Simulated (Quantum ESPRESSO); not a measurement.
# Grüneisen parameters and expansion of HfN (Fm-3m), part 4 of 7

Which modes of HfN drive its thermal expansion?

Quantum ESPRESSO 7.5; DFT PBEsol, scalar-relativistic, plane waves, GBRV ultrasoft pseudopotentials.

So far. Step 3 (Finding the static equilibrium): After the last step pw.x solved the final cell once more on a basis chosen for it, which moves the energy without moving the atoms. Step 4 (Ground state at this cell): On a basis chosen for the relaxed cell the pressure is -0.022 GPa, small enough for phonons.

The database entry behind the starting cell differs from later determinations by our own check (about 0.3 % short), so it need not match the best structure at ambient conditions.

### 5. A displaced supercell

One atom (for the harmonic constants) or a pair of atoms (for the cubic ones) is moved by a few hundredths of an ångström; the forces on all atoms give a column of force constants. The threshold is tight because the forces are small.

System of this step: HfN. It takes space group Imm2 (No. 44, orthorhombic). The conventional cell has a = 6.360 Å, b = 8.994 Å, c = 6.360 Å, α = 90.00°, β = 90.00°, γ = 90.00°. Hf has 6 N at 2.25 Å nearest. Nearest to Hf lie 6 N at 2.25 Å. Hf has 6 N at 2.25 to 2.26 Å nearest. Nearest to Hf lie 6 N at 2.23 to 2.25 Å. Nearest to N lie 6 Hf at 2.23 to 2.26 Å. N has 6 Hf at 2.25 Å nearest. Farther neighbours and most contacts between anions are not listed.

Contents of disp-00002.in:

```
&control
   calculation = 'scf'
   prefix = 'x'
   outdir = './tmp'
   pseudo_dir = './pseudo'
   tprnfor = .true.
   disk_io = 'none'
/
&system
   ibrav = 0
   nat = 16
   ntyp = 2
   ecutwfc = 45.0
   ecutrho = 270.0
   occupations = 'smearing'
   smearing = 'mv'
   degauss = 0.02
/
&electrons
   conv_thr = 1.0d-11
   mixing_beta = 0.7
   electron_maxstep = 100
/
ATOMIC_SPECIES
 Hf    178.4900  Hf.upf
 N      14.0070  N.upf
CELL_PARAMETERS angstrom
     0.000000000    4.496882034    4.496882034
     4.496882034    0.000000000    4.496882034
     4.496882034    4.496882034    0.000000000
ATOMIC_POSITIONS crystal
 Hf     0.000000000   0.000000000   0.000000000
 Hf     0.500000000   0.000000000   0.000000000
 Hf     0.000000000   0.500000000   0.000000000
 Hf     0.500000000   0.500000000   0.000000000
 Hf     0.000000000   0.000000000   0.500000000
 Hf     0.500000000   0.000000000   0.500000000
 Hf     0.000000000   0.500000000   0.500000000
 Hf     0.500000000   0.500000000   0.500000000
 N      0.253144876   0.250000000   0.250000000
 N      0.750000000   0.250000000   0.250000000
 N      0.250000000   0.750000000   0.250000000
 N      0.750000000   0.750000000   0.250000000
 N      0.250000000   0.250000000   0.750000000
 N      0.750000000   0.250000000   0.750000000
 N      0.250000000   0.750000000   0.750000000
 N      0.750000000   0.750000000   0.750000000
K_POINTS automatic
 6 6 6 0 0 0
```

Launch:

```bash
$ OMP_NUM_THREADS=1 mpirun -n 4 pw.x -nk 4 -in disp-00002.in > disp-00002.out
```

What it wrote:

```text
[banner, memory and clock lines left out]
Program PWSCF v.7.5

     Message from routine setup:
     using ibrav=0 with symmetry is DISCOURAGED, use correct ibrav instead

     G-vector sticks info

     bravais-lattice index     =            0
     lattice parameter (alat)  =      12.0178  a.u.
     unit-cell volume          =    1227.3292 (a.u.)^3
     number of atoms/cell      =           16
     number of atomic types    =            2
     number of electrons       =       136.00
     number of Kohn-Sham states=           82
     kinetic-energy cutoff     =      45.0000  Ry
     charge density cutoff     =     270.0000  Ry
     scf convergence threshold =      1.0E-11
     mixing beta               =       0.7000
     number of iterations used =            8  plain     mixing
     Exchange-correlation= SLA  PW   PSX  PSC
                           (   1   4  10   8   0   0   0)

     celldm(1)=  12.017811  celldm(2)=   0.000000  celldm(3)=   0.000000
     celldm(4)=   0.000000  celldm(5)=   0.000000  celldm(6)=   0.000000

     crystal axes: (cart. coord. in units of alat)
               a(1) = (   0.000000   0.707107   0.707107 )
               a(2) = (   0.707107   0.000000   0.707107 )
               a(3) = (   0.707107   0.707107   0.000000 )

     reciprocal axes: (cart. coord. in units 2 pi/alat)
               b(1) = ( -0.707107  0.707107  0.707107 )
               b(2) = (  0.707107 -0.707107  0.707107 )
               b(3) = (  0.707107  0.707107 -0.707107 )

     PseudoPot. # 1 for Hf read from file:
     ./pseudo/Hf.upf
     Pseudo is Ultrasoft + core correction, Zval = 12.0
     Using radial grid of  921 points,  8 beta functions with:
                l(1) =   0
                l(2) =   0
                l(3) =   0
                l(4) =   1
                l(5) =   1
                l(6) =   2
                l(7) =   2
                l(8) =   3
     Q(r) pseudized with  6 coefficients,  rinner =    1.200   1.200   1.200
                                                       1.200   1.200   1.200
                                                       1.200

     PseudoPot. # 2 for N  read from file:
     ./pseudo/N.upf
     Pseudo is Ultrasoft + core correction, Zval =  5.0
     Using radial grid of  729 points,  4 beta functions with:
                l(1) =   0
                l(2) =   0
                l(3) =   1
                l(4) =   1
     Q(r) pseudized with  8 coefficients,  rinner =    0.900   0.900   0.900

     atomic species   valence    mass     pseudopotential
     Hf               12.00   178.49000     Hf( 1.00)
     N                 5.00    14.00700     N ( 1.00)

      4 Sym. Ops. (no inversion) found ( 2 have fractional translation)

   Cartesian axes

     site n.     atom                  positions (alat units)
         1        Hf     tau(   1) = (   0.0000000   0.0000000   0.0000000  )
         2        Hf     tau(   2) = (   0.0000000   0.3535534   0.3535534  )
         3        Hf     tau(   3) = (   0.3535534   0.0000000   0.3535534  )
         4        Hf     tau(   4) = (   0.3535534   0.3535534   0.7071068  )
         5        Hf     tau(   5) = (   0.3535534   0.3535534   0.0000000  )
         6        Hf     tau(   6) = (   0.3535534   0.7071068   0.3535534  )
         7        Hf     tau(   7) = (   0.7071068   0.3535534   0.3535534  )
         8        Hf     tau(   8) = (   0.7071068   0.7071068   0.7071068  )
         9        N      tau(   9) = (   0.3535534   0.3557772   0.3557772  )
        10        N      tau(  10) = (   0.3535534   0.7071068   0.7071068  )
        11        N      tau(  11) = (   0.7071068   0.3535534   0.7071068  )
        12        N      tau(  12) = (   0.7071068   0.7071068   1.0606602  )
        13        N      tau(  13) = (   0.7071068   0.7071068   0.3535534  )
        14        N      tau(  14) = (   0.7071068   1.0606602   0.7071068  )
        15        N      tau(  15) = (   1.0606602   0.7071068   0.7071068  )
        16        N      tau(  16) = (   1.0606602   1.0606602   1.0606602  )

     number of k points=    46  Marzari-Vanderbilt smearing, width (Ry)=  0.0200
                       cart. coord. in units 2pi/alat
        k(    1) = (   0.0000000   0.0000000   0.0000000), wk =   0.0092593
        k(    2) = (   0.1178511   0.1178511  -0.1178511), wk =   0.0370370
        k(    3) = (   0.2357023   0.2357023  -0.2357023), wk =   0.0370370
        k(    4) = (  -0.3535534  -0.3535534   0.3535534), wk =   0.0185185
        k(    5) = (   0.2357023   0.0000000  -0.0000000), wk =   0.0185185
        k(    6) = (   0.3535534   0.1178511  -0.1178511), wk =   0.0370370
        k(    7) = (  -0.2357023  -0.4714045   0.4714045), wk =   0.0370370
        k(    8) = (  -0.1178511  -0.3535534   0.3535534), wk =   0.0370370
        k(    9) = (   0.0000000  -0.2357023   0.2357023), wk =   0.0185185
        k(   10) = (   0.4714045   0.0000000  -0.0000000), wk =   0.0185185
        k(   11) = (  -0.1178511  -0.5892557   0.5892557), wk =   0.0370370
        k(   12) = (  -0.0000000  -0.4714045   0.4714045), wk =   0.0185185
        k(   13) = (  -0.7071068   0.0000000   0.0000000), wk =   0.0092593
        k(   14) = (  -0.2357023  -0.4714045   0.7071068), wk =   0.0740741
        k(   15) = (  -0.1178511  -0.3535534   0.5892557), wk =   0.0740741
        k(   16) = (  -0.7071068   0.2357023   0.0000000), wk =   0.0370370
[...]
k(   39) = (  -0.4714045  -0.2357023  -0.7071068), wk =   0.0740741
        k(   40) = (   0.7071068   0.4714045  -0.2357023), wk =   0.0370370
        k(   41) = (  -0.7071068   0.4714045   0.2357023), wk =   0.0370370
        k(   42) = (  -0.3535534  -0.1178511  -0.5892557), wk =   0.0370370
        k(   43) = (   0.3535534   0.1178511  -0.5892557), wk =   0.0370370
        k(   44) = (  -0.5892557   0.3535534   0.1178511), wk =   0.0740741
        k(   45) = (   0.2357023  -0.7071068   0.0000000), wk =   0.0370370
        k(   46) = (  -0.0000000  -0.2357023  -0.7071068), wk =   0.0370370

     Dense  grid:    91881 G-vectors     FFT dimensions: (  64,  64,  64)

     Smooth grid:    50237 G-vectors     FFT dimensions: (  54,  54,  54)

     Initial potential from superposition of free atoms

     starting charge     119.9999, renormalised to     136.0000

     negative rho (up, down):  9.850E-01 0.000E+00
     Starting wfcs are  136 randomized atomic wfcs

     per-process dynamical memory:   183.2 Mb

     Self-consistent Calculation

     iteration #  1     ecut=    45.00 Ry     beta= 0.70
     Davidson diagonalization with overlap
[...]
12.7173  12.7173  12.7173  12.7176  13.5746  13.5747  13.5750  15.0695
    15.0695  15.0728  15.3000  15.3001  15.3001  15.3001  15.3030  15.3031
    15.9653  15.9657  15.9658  18.6068  18.6071  18.6071  20.9279  20.9685
    20.9687  22.3411  22.3420  22.3421  22.3424  22.7795  22.7798  22.7804
    22.7804  22.7805

          k = 0.1179 0.1179-0.1179 (  6234 PWs)   bands (ev):

   -43.5706 -43.5133 -43.5074 -43.5073 -43.5073 -43.4885 -43.4882 -43.4879
   -12.9745 -12.9744 -12.9743 -12.9444 -12.8041 -12.8039 -12.8037 -12.3372
   -12.3370 -12.3367 -12.2952 -12.2952 -12.2952 -12.1140 -12.1140 -12.1139
   -12.0890 -12.0890 -12.0889 -12.0665 -12.0665 -12.0572 -11.9873 -11.9873
     1.6325   2.6740   2.6744   2.6748   4.0752   4.1829   4.1838   4.1847
    10.2182  10.2211  10.2241  10.3270  12.7908  12.7922  12.7930  12.8546
[...]
22.4997  22.5009

          k = 0.2357 0.2357-0.2357 (  6237 PWs)   bands (ev):

[...]
22.8105  22.8106

          k =-0.3536-0.3536 0.3536 (  6266 PWs)   bands (ev):

[...]
23.0902  23.5709

          k = 0.2357 0.0000-0.0000 (  6238 PWs)   bands (ev):

[...]
22.5030  22.5031

          k = 0.3536 0.1179-0.1179 (  6259 PWs)   bands (ev):

[...]
22.5482  22.6259

          k =-0.2357-0.4714 0.4714 (  6274 PWs)   bands (ev):

[...]
22.7724  22.9535

          k =-0.1179-0.3536 0.3536 (  6260 PWs)   bands (ev):

[...]
22.9479  22.9988

          k = 0.0000-0.2357 0.2357 (  6245 PWs)   bands (ev):

[...]
22.5911  22.5917

          k = 0.4714 0.0000-0.0000 (  6242 PWs)   bands (ev):

[...]
22.1261  22.1264

          k =-0.1179-0.5893 0.5893 (  6251 PWs)   bands (ev):

[...]
22.2355  22.2446

          k =-0.0000-0.4714 0.4714 (  6295 PWs)   bands (ev):

[...]
22.2395  22.2410

          k =-0.7071 0.0000 0.0000 (  6314 PWs)   bands (ev):

[...]
22.2598  22.2617

          k =-0.2357-0.4714 0.7071 (  6242 PWs)   bands (ev):

[...]
22.2838  22.7187

          k =-0.1179-0.3536 0.5893 (  6256 PWs)   bands (ev):

[...]
22.4732  22.4811

          k =-0.7071 0.2357 0.0000 (  6252 PWs)   bands (ev):

[...]
22.1964  22.1987

          k = 0.1179 0.1179 0.1179 (  6234 PWs)   bands (ev):

[...]
k = 0.2357 0.2357 0.2357 (  6237 PWs)   bands (ev):

[...]
k =-0.3536-0.3536-0.3536 (  6266 PWs)   bands (ev):

[...]
k =-0.0000 0.2357 0.0000 (  6238 PWs)   bands (ev):

[...]
k = 0.1179 0.3536 0.1179 (  6259 PWs)   bands (ev):

[...]
k =-0.1179-0.3536 0.1179 (  6259 PWs)   bands (ev):

[...]
k =-0.3536-0.1179-0.1179 (  6259 PWs)   bands (ev):

[...]
k =-0.4714-0.2357-0.4714 (  6274 PWs)   bands (ev):

[...]
k = 0.4714 0.2357-0.4714 (  6274 PWs)   bands (ev):

[...]
k = 0.2357 0.4714 0.4714 (  6274 PWs)   bands (ev):

[...]
k =-0.3536-0.1179-0.3536 (  6260 PWs)   bands (ev):

[...]
k = 0.3536 0.1179-0.3536 (  6260 PWs)   bands (ev):

[...]
k = 0.1179 0.3536 0.3536 (  6260 PWs)   bands (ev):

[...]
k =-0.2357-0.0000-0.2357 (  6245 PWs)   bands (ev):

[...]
k = 0.0000 0.2357 0.2357 (  6245 PWs)   bands (ev):

[...]
k =-0.0000 0.4714 0.0000 (  6242 PWs)   bands (ev):

[...]
k =-0.5893-0.1179-0.5893 (  6251 PWs)   bands (ev):

[...]
k = 0.5893 0.1179-0.5893 (  6251 PWs)   bands (ev):

[...]
k = 0.1179 0.5893 0.5893 (  6251 PWs)   bands (ev):

[...]
k =-0.4714-0.0000-0.4714 (  6295 PWs)   bands (ev):

[...]
k = 0.0000 0.4714 0.4714 (  6295 PWs)   bands (ev):

[...]
k =-0.0000-0.7071 0.0000 (  6314 PWs)   bands (ev):

[...]
k =-0.4714-0.2357-0.7071 (  6242 PWs)   bands (ev):

[...]
22.2843  22.7202

          k = 0.7071 0.4714-0.2357 (  6242 PWs)   bands (ev):

[...]
22.2843  22.7196

          k =-0.7071 0.4714 0.2357 (  6242 PWs)   bands (ev):

[...]
22.2833  22.7185

          k =-0.3536-0.1179-0.5893 (  6256 PWs)   bands (ev):

[...]
22.4713  22.4821

          k = 0.3536 0.1179-0.5893 (  6256 PWs)   bands (ev):

[...]
22.4768  22.4770

          k =-0.5893 0.3536 0.1179 (  6256 PWs)   bands (ev):

[...]
22.4756  22.4787

          k = 0.2357-0.7071 0.0000 (  6252 PWs)   bands (ev):

[...]
22.1957  22.1991

          k =-0.0000-0.2357-0.7071 (  6252 PWs)   bands (ev):

[...]
-12.5296 -12.5288 -12.4706 -12.4705 -12.2686 -12.2685 -12.2566 -12.2565
   -12.1769 -12.1767 -12.1493 -12.1492 -12.1076 -12.1076 -12.0636 -12.0636
     2.8536   2.8567   3.2812   3.2815   3.3525   3.3529   3.5926   3.5926
    11.4500  11.4502  11.5749  11.5749  11.9980  12.0008  12.2311  12.2366
    13.2111  13.2112  13.3594  13.3598  13.4724  13.4737  13.4794  13.4852
    13.4983  13.4985  13.9625  13.9630  14.3823  14.3861  14.5615  14.5700
    17.3937  17.3960  19.0674  19.0678  20.2063  20.2266  20.3310  20.3483
    20.4973  20.4974  21.2055  21.2060  21.5821  21.5828  22.0689  22.0818
    22.1952  22.1972

     the Fermi energy is    18.9594 ev

!    total energy              =   -1431.27898584 Ry
     estimated scf accuracy    <          9.7E-12 Ry
     smearing contrib. (-TS)   =       0.00247928 Ry
     internal energy E=F+TS    =   -1431.28146512 Ry

     The total energy is F=E-TS. E is the sum of the following terms:
     one-electron contribution =     -36.35692862 Ry
     hartree contribution      =     104.52029757 Ry
     xc contribution           =    -646.89645366 Ry
     ewald contribution        =    -852.54838041 Ry

     convergence has been achieved in  16 iterations

     negative rho (up, down):  9.149E-01 0.000E+00

     Forces acting on atoms (cartesian axes, Ry/au):

     atom    1 type  1   force =    -0.00000826    0.00029143    0.00029143
     atom    2 type  1   force =    -0.00000943    0.00049292    0.00049292
     atom    3 type  1   force =    -0.00000000    0.00203623    0.00050908
     atom    4 type  1   force =     0.00000000    0.00047510    0.00222625
     atom    5 type  1   force =    -0.00000000    0.00050908    0.00203623
     atom    6 type  1   force =     0.00000000    0.00222625    0.00047510
     atom    7 type  1   force =     0.00000943    0.00049292    0.00049292
     atom    8 type  1   force =     0.00000826    0.00029143    0.00029143
     atom    9 type  2   force =     0.00000000   -0.00768627   -0.00768627
     atom   10 type  2   force =    -0.00000000   -0.00004147   -0.00004147
     atom   11 type  2   force =    -0.00004392    0.00013503    0.00000214
     atom   12 type  2   force =     0.00004392    0.00000214    0.00013503
     atom   13 type  2   force =    -0.00004392    0.00000214    0.00013503
     atom   14 type  2   force =     0.00004392    0.00013503    0.00000214
     atom   15 type  2   force =     0.00000000    0.00004619    0.00004619
     atom   16 type  2   force =    -0.00000000    0.00059186    0.00059186

     Total force =     0.011808     Total SCF correction =     0.000009
     Message from routine punch:
     Nothing written, as per user request (disk_io='none')
```

The job ended after 6.4 min (4 MPI ranks of Arm Neoverse V1, shared host; 26 min of CPU time).

Force by atom:

```
atom  x (eV/Å)  y (eV/Å)  z (eV/Å)   size
 Hf1     0.000     0.007     0.007  0.011
 Hf2     0.000     0.013     0.013  0.018
 Hf3     0.000     0.052     0.013  0.054
 Hf4     0.000     0.012     0.057  0.059
 Hf5     0.000     0.013     0.052  0.054
 Hf6     0.000     0.057     0.012  0.059
 Hf7     0.000     0.013     0.013  0.018
 Hf8     0.000     0.007     0.007  0.011
  N9     0.000    -0.198    -0.198  0.279
 N10     0.000    -0.001    -0.001  0.002
 N11    -0.001     0.003     0.000  0.004
 N12     0.001     0.000     0.003  0.004
 N13    -0.001     0.000     0.003  0.004
 N14     0.001     0.003     0.000  0.004
 N15     0.000     0.001     0.001  0.002
 N16     0.000     0.015     0.015  0.022
```

### 6. Forces on a displaced cell

One atom (for the harmonic constants) or a pair of atoms (for the cubic ones) is moved by a few hundredths of an ångström; the forces on all atoms give a column of force constants. The threshold is tight because the forces are small.

disp-00001.in, as its differences from disp-00002.in of step 5:

```diff
@@ -31,3 +31,3 @@
 ATOMIC_POSITIONS crystal
- Hf     0.000000000   0.000000000   0.000000000
+ Hf     0.003144876   0.000000000   0.000000000
  Hf     0.500000000   0.000000000   0.000000000
@@ -39,3 +39,3 @@
  Hf     0.500000000   0.500000000   0.500000000
- N      0.253144876   0.250000000   0.250000000
+ N      0.250000000   0.250000000   0.250000000
  N      0.750000000   0.250000000   0.250000000
```

Launch:

```bash
$ OMP_NUM_THREADS=1 mpirun -n 4 pw.x -nk 4 -in disp-00001.in > disp-00001.out
```

What it wrote:

```text
[banner, memory and clock lines left out]
Program PWSCF v.7.5

     Message from routine setup:
     using ibrav=0 with symmetry is DISCOURAGED, use correct ibrav instead

     G-vector sticks info

     bravais-lattice index     =            0
     lattice parameter (alat)  =      12.0178  a.u.
     unit-cell volume          =    1227.3292 (a.u.)^3
     number of atoms/cell      =           16
     number of atomic types    =            2
[...]
atom    2 type  1   force =    -0.00000000    0.00149304    0.00149304
     atom    3 type  1   force =     0.00083863    0.00014541    0.00065279
[...]
atom   15 type  2   force =     0.00004049    0.00049327    0.00049327
     atom   16 type  2   force =    -0.00000843    0.00029145    0.00029145

     Total force =     0.013421     Total SCF correction =     0.000002
     Message from routine punch:
     Nothing written, as per user request (disk_io='none')
[key lines of the parts left out:]
!    total energy              =   -1431.27896143 Ry
the Fermi energy is    18.9594 ev
convergence has been achieved in  16 iterations
```

It took 6.5 min on 4 MPI ranks.

[end of part 4 of 7]

[Logs are printed without paths, hosts, clocks, repeated set-up lines and the standing remarks that a program may print on its own settings, such as how far it seeks lower states.]

[Hosts, paths, dates, database ids (printed as entryN), source tags and the programs' standing remarks are cut or masked in the printed files.]

[A step with changed settings may run another functional than the one named; its input shows which.]

[Of the runs on displaced cells, only some may be shown.]
